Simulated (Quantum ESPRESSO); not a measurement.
# 1T-SnS2, 2 layers, AA stacking: a series in the field along the normal, part 2 of 4

Wanted: a table for 1T-SnS2, 2 layers, AA stacking against the field along the normal, and what can be fitted to it.

Quantum ESPRESSO 7.5; plane-wave DFT, PBE, GBRV ultrasoft pseudopotentials.

So far. Step 2 (Relaxing cell and ions of the reference):  The last row is no step: it is a fresh SCF in the final cell with a new plane-wave basis, +22 meV from the row before, a sign that the cell is biased by the basis (Pulay stress).

## 3. Self-consistent run, 0 V/Å

The self-consistent run of this member.

Level of this step: plane-wave DFT, PBE, GBRV ultrasoft pseudopotentials (Quantum ESPRESSO 7.5).

Input file m0.scf.in:

```
&control
  prefix = 'm0.scf'
  outdir = './out'
  pseudo_dir = './pseudo'
  calculation = 'scf'
  tprnfor = .true.
  tefield = .true.
  dipfield = .true.
/
&system
  ibrav = 0
  nat = 6
  ntyp = 2
  ecutwfc = 40
  ecutrho = 200
  occupations = 'smearing'
  smearing = 'fd'
  degauss = 0.002
  edir = 3
  emaxpos = 0.97
  eopreg = 0.04
  eamp = 0.0
  nbnd = 32
/
&electrons
  conv_thr = 1e-09
  mixing_beta = 0.4
  electron_maxstep = 120
  mixing_mode = 'plain'
/
ATOMIC_SPECIES
  S   32.0600  s_pbe_v1.4.uspp.F.UPF
  Sn  118.7100  sn_pbe_v1.4.uspp.F.UPF
CELL_PARAMETERS angstrom
  3.64803620500000 0.00000000000000 0.00000000000000
  -1.82401810300000 3.15929202800000 0.00000000000000
  0.00000000000000 0.00000000000000 23.83033368500000
ATOMIC_POSITIONS crystal
  S   0.666666666700 0.333333333300 0.314154204400
  Sn  0.000000000000 0.000000000000 0.376644773400
  S   0.333333333300 0.666666666700 0.439059527300
  S   0.666666666700 0.333333333300 0.560940472700
  Sn  0.000000000000 0.000000000000 0.623355226600
  S   0.333333333300 0.666666666700 0.685845795600
K_POINTS automatic
  12 12 1 0 0 0
```

The run is started by

```bash
$ OMP_NUM_THREADS=1 mpirun -n 4 pw.x -nk 4 -in m0.scf.in > m0.scf.out
```

Output:

```text
[banner, memory and clock lines left out]
Program PWSCF v.7.5 starts
[citation notice left out]

[...]
bravais-lattice index     =            0
     lattice parameter (alat)  =       6.8938  a.u.
     unit-cell volume          =    1853.4276 (a.u.)^3
     number of atoms/cell      =            6
     number of atomic types    =            2
     number of electrons       =        52.00
     number of Kohn-Sham states=           32
     kinetic-energy cutoff     =      40.0000  Ry
     charge density cutoff     =     200.0000  Ry
     scf convergence threshold =      1.0E-09
     mixing beta               =       0.4000
     number of iterations used =            8  plain     mixing
     Exchange-correlation=  SLA  PW   PBX  PBC
                           (   1   4   3   4   0   0   0)

[...]
PseudoPot. # 1 for S  read from file:
     ./pseudo/s_pbe_v1.4.uspp.F.UPF
     Pseudo is Ultrasoft + core correction, Zval =  6.0
     Generated by new atomic code, or converted to UPF format
     Using radial grid of  907 points,  6 beta functions with:
                l(1) =   0
                l(2) =   0
                l(3) =   1
                l(4) =   1
                l(5) =   2
                l(6) =   2
     Q(r) pseudized with  8 coefficients,  rinner =    1.300   1.300   1.300
                                                       1.300   1.300

     PseudoPot. # 2 for Sn read from file:
     ./pseudo/sn_pbe_v1.4.uspp.F.UPF
     Pseudo is Ultrasoft + core correction, Zval = 14.0
     Generated by new atomic code, or converted to UPF format
     Using radial grid of  891 points,  6 beta functions with:
                l(1) =   0
                l(2) =   0
                l(3) =   1
                l(4) =   1
                l(5) =   2
                l(6) =   2
     Q(r) pseudized with  8 coefficients,  rinner =    1.350   1.350   1.350
                                                       1.350   1.350

     atomic species   valence    mass     pseudopotential
     S                 6.00    32.06000     S ( 1.00)
     Sn               14.00   118.71000     Sn( 1.00)

     No symmetry found

[...]
number of k points=    74  Fermi-Dirac smearing, width (Ry)=  0.0020
[...]
Dense  grid:    88595 G-vectors     FFT dimensions: (  32,  32, 216)

     Smooth grid:    63205 G-vectors     FFT dimensions: (  27,  27, 192)

     Initial potential from superposition of free atoms

     starting charge      49.9998, renormalised to      52.0000

     negative rho (up, down):  1.889E-04 0.000E+00

     Adding external electric field

     Computed dipole along edir(3) :
        Dipole               -0.0000 Ry au,         -0.0000 Debye
        Dipole field         -0.0000 Ry au,

        Potential amp.        0.0000 Ry
        Total length         43.2315 bohr

     Starting wfcs are   34 randomized atomic wfcs

     per-process dynamical memory:   137.9 Mb

     Self-consistent Calculation

     iteration #  1     ecut=    40.00 Ry     beta= 0.40
     Davidson diagonalization with overlap
     ethr =  1.00E-02,  avg # of iterations =  3.0

     negative rho (up, down):  2.022E-06 0.000E+00

     Adding external electric field

     Computed dipole along edir(3) :
        Dipole                0.0015 Ry au,          0.0039 Debye
        Dipole field          0.0000 Ry au,

        Potential amp.       -0.0009 Ry
        Total length         43.2315 bohr

     total energy              =    -414.80867497 Ry
     estimated scf accuracy    <       1.06482259 Ry

     iteration #  2     ecut=    40.00 Ry     beta= 0.40
[...]
negative rho (up, down):  1.170E-07 0.000E+00

[...]
Dipole               -0.0018 Ry au,         -0.0046 Debye
[...]
total energy              =    -415.00573084 Ry
     estimated scf accuracy    <       0.15526215 Ry

     iteration #  3     ecut=    40.00 Ry     beta= 0.40
[...]
negative rho (up, down):  1.436E-07 0.000E+00

[...]
Dipole                0.0068 Ry au,          0.0174 Debye
[...]
total energy              =    -415.02640065 Ry
     estimated scf accuracy    <       0.01706060 Ry

     iteration #  4     ecut=    40.00 Ry     beta= 0.40
[...]
c_bands:  1 eigenvalues not converged
[...]
negative rho (up, down):  8.587E-07 0.000E+00

[...]
Dipole               -0.0050 Ry au,         -0.0128 Debye
[...]
total energy              =    -415.02781869 Ry
     estimated scf accuracy    <       0.01250479 Ry

     iteration #  5     ecut=    40.00 Ry     beta= 0.40
[...]
negative rho (up, down):  2.338E-05 0.000E+00

[...]
Dipole                0.0053 Ry au,          0.0134 Debye
[...]
total energy              =    -415.02896229 Ry
     estimated scf accuracy    <       0.00478693 Ry

     iteration #  6     ecut=    40.00 Ry     beta= 0.40
[...]
negative rho (up, down):  3.316E-05 0.000E+00

[...]
Dipole               -0.0114 Ry au,         -0.0291 Debye
[...]
total energy              =    -415.02939125 Ry
     estimated scf accuracy    <       0.00098736 Ry

[...]
iteration # 11     ecut=    40.00 Ry     beta= 0.40
[...]
negative rho (up, down):  4.549E-05 0.000E+00

[...]
Dipole                0.0000 Ry au,          0.0000 Debye
[...]
total energy              =    -415.02955888 Ry
     estimated scf accuracy    <       0.00000007 Ry

     iteration # 12     ecut=    40.00 Ry     beta= 0.40
[...]
negative rho (up, down):  4.580E-05 0.000E+00

[...]
Dipole               -0.0000 Ry au,         -0.0000 Debye
[...]
total energy              =    -415.02955894 Ry
     estimated scf accuracy    <       0.00000003 Ry

     iteration # 13     ecut=    40.00 Ry     beta= 0.40
[...]
negative rho (up, down):  4.602E-05 0.000E+00

[...]
Dipole                0.0000 Ry au,          0.0000 Debye
[...]
total energy              =    -415.02955896 Ry
     estimated scf accuracy    <          2.3E-09 Ry

     iteration # 14     ecut=    40.00 Ry     beta= 0.40
[...]
negative rho (up, down):  4.630E-05 0.000E+00

[...]
Dipole               -0.0000 Ry au,         -0.0001 Debye
[...]
End of self-consistent calculation

          k = 0.0000 0.0000 0.0000 (  7837 PWs)   bands (ev):

   -21.0467 -21.0467 -21.0467 -21.0467 -21.0033 -21.0031 -20.9773 -20.9773
   -20.9773 -20.9773 -13.7967 -13.6999 -12.1019 -11.9077  -5.5366  -4.9812
    -1.6154  -0.7491  -0.7491  -0.6940  -0.6940  -0.6626  -0.3743  -0.3743
    -0.3059  -0.3059   2.0335   2.6651   3.6325   3.6631   5.1647   5.1647

          k = 0.0000 0.0962 0.0000 (  7814 PWs)   bands (ev):

   -21.0505 -21.0505 -21.0422 -21.0422 -21.0001 -21.0000 -20.9806 -20.9805
   -20.9774 -20.9773 -13.7192 -13.6228 -12.0426 -11.8516  -5.5262  -5.0180
    -1.6578  -1.3131  -1.2343  -0.9825  -0.9144  -0.7498  -0.6256  -0.4972
    -0.3153  -0.2341   2.4038   2.7970   4.0277   4.0717   5.1009   5.1830

[...]
the Fermi energy is     0.4512 ev

!    total energy              =    -415.02955896 Ry
     estimated scf accuracy    <          8.9E-10 Ry
     smearing contrib. (-TS)   =      -0.00000000 Ry
     internal energy E=F+TS    =    -415.02955896 Ry

     The total energy is F=E-TS. E is the sum of the following terms:
     one-electron contribution =   -1993.14961576 Ry
     hartree contribution      =    1014.08533027 Ry
     xc contribution           =    -119.94475301 Ry
     ewald contribution        =     683.97947955 Ry
     electric field correction =       0.00000000 Ry

     convergence has been achieved in  14 iterations

     negative rho (up, down):  4.630E-05 0.000E+00

     Forces acting on atoms (cartesian axes, Ry/au):

     atom    1 type  1   force =    -0.00000005    0.00000015   -0.00339834
     atom    2 type  2   force =    -0.00000036   -0.00000018   -0.00227460
     atom    3 type  1   force =    -0.00000001    0.00000013   -0.00057196
     atom    4 type  1   force =    -0.00000003    0.00000012    0.00057546
     atom    5 type  2   force =     0.00000048   -0.00000031    0.00226781
     atom    6 type  1   force =    -0.00000003    0.00000009    0.00340162

     Total force =     0.005839     Total SCF correction =     0.000081

[...]
```

Wall time 2.1 min (4 MPI ranks of Arm Neoverse V2, shared host); peak memory 0.74 GiB; 8.5 min of CPU time.

Read from the output:

| Quantity | Value |
| --- | --- |
| free energy | -5646.7648 eV |
| Fermi energy | 0.4512 eV |
| dipole along the normal | -2.08e-5 e·Å |
| valence top, on the run's zero | -0.2068 eV |
| conduction bottom, on the run's zero | 1.283 eV |
| gap by band count | 1.490 eV |

## 4. Potential by pp.x, 0 V/Å

plot_num = 11 writes the bare and Hartree potential, from which vacuum levels or, in a crystal, the mean potential are read.

Input file m0.pot.in:

```
&inputpp
  prefix = 'm0.scf'
  outdir = './out'
  filplot = 'm0.pot.dat'
  plot_num = 11
/
```

The run is started by

```bash
$ OMP_NUM_THREADS=1 mpirun -n 4 pp.x -in m0.pot.in > m0.pot.out
```

Output:

```text
[banner, memory and clock lines left out]
Program POST-PROC v.7.5 starts

          URL

     ./out/m0.scf.save/

     IMPORTANT: XC functional enforced from input :
     Exchange-correlation= PBE
                           (   1   4   3   4   0   0   0)
     Any further DFT definition will be discarded
     Please, verify this is what you really want

     negative rho (up, down):  4.630E-05 0.000E+00

     Adding external electric field

     Computed dipole along edir(3) :
        Dipole               -0.0000 Ry au,         -0.0001 Debye
        Dipole field         -0.0000 Ry au,

        Potential amp.        0.0000 Ry
        Total length         43.2315 bohr

     Calling punch_plot, plot_num =  11

     Adding external electric field

     Computed dipole along edir(3) :
        Dipole               -0.0000 Ry au,         -0.0001 Debye
        Dipole field         -0.0000 Ry au,

        Potential amp.        0.0000 Ry
        Total length         43.2315 bohr

     Writing data to file  m0.pot.dat
     Message from routine chdens:
     namelist plot not found or invalid, exiting
```

It took 0.95 s on 4 MPI ranks; peak memory 0.1 GiB.

This step gave:

```
slope of the potential above                                          : 3.72e-5 eV/Å
upper vacuum line continued to the top atoms, over the valence top    : 6.700 eV
slope of the potential below                                          : -2.55e-5 eV/Å
lower vacuum line continued to the bottom atoms, over the valence top : 6.699 eV
vacuum level at the upper face over the valence top of the mesh       : 6.700 eV
vacuum level at the lower face over the valence top of the mesh       : 6.700 eV
```

The potential energy, planar mean oscillates, so the rows of the table below give means over windows of 1 Å about each position, cut where the curve ends. Its maxima inside the range that stand out by 2 % of the span (Å: eV): 8.2: -4.59, 9.8: -4.56, 11.9: 5.85, 14.0: -4.56, 15.7: -4.59. Its minima: 7.5: -8.66, 8.9: -12.3, 10.4: -8.68, 13.5: -8.68, 14.9: -12.3, 16.3: -8.66.

Electrostatic potential energy of an electron, with the sawtooth; zero at the highest filled level of the SCF mesh. Potential energy, planar mean against z; means over each step:

z (Å), potential energy, planar mean (eV) and a bar from the least value:
```
        0        6.7 ##############################
        1        6.7 ##############################
        2        6.7 ##############################
        3        6.7 ##############################
        4        6.7 ##############################
        5        6.7 ##############################
        6        6.1 #############################
        7       -1.7 ###############
        8       -6.5 #######
        9      -10.6 
       10       -6.5 #######
       11       -1.1 ################
       12        5.4 ############################
       13       -3.3 #############
       14       -6.6 #######
       15      -10.3 #
       16       -6.7 #######
       17        0.5 ###################
       18        6.4 #############################
       19        6.7 ##############################
       20        6.7 ##############################
       21        6.7 ##############################
       22        6.7 ##############################
       23        6.7 ##############################
```

[end of part 2 of 4]

[Logs are printed without paths, hosts, clocks, repeated set-up lines and the standing remarks that a program may print on its own settings, such as how far it seeks lower states.]

[Hosts, paths, dates, database ids (printed as entryN), source tags and the programs' standing remarks are cut or masked in the printed files.]

[Maps of the electrostatic potential energy from the unnamed code leave out the sawtooth potential of an applied field or a dipole correction, so their vacuum need not be flat; planar profiles and work functions include it.]
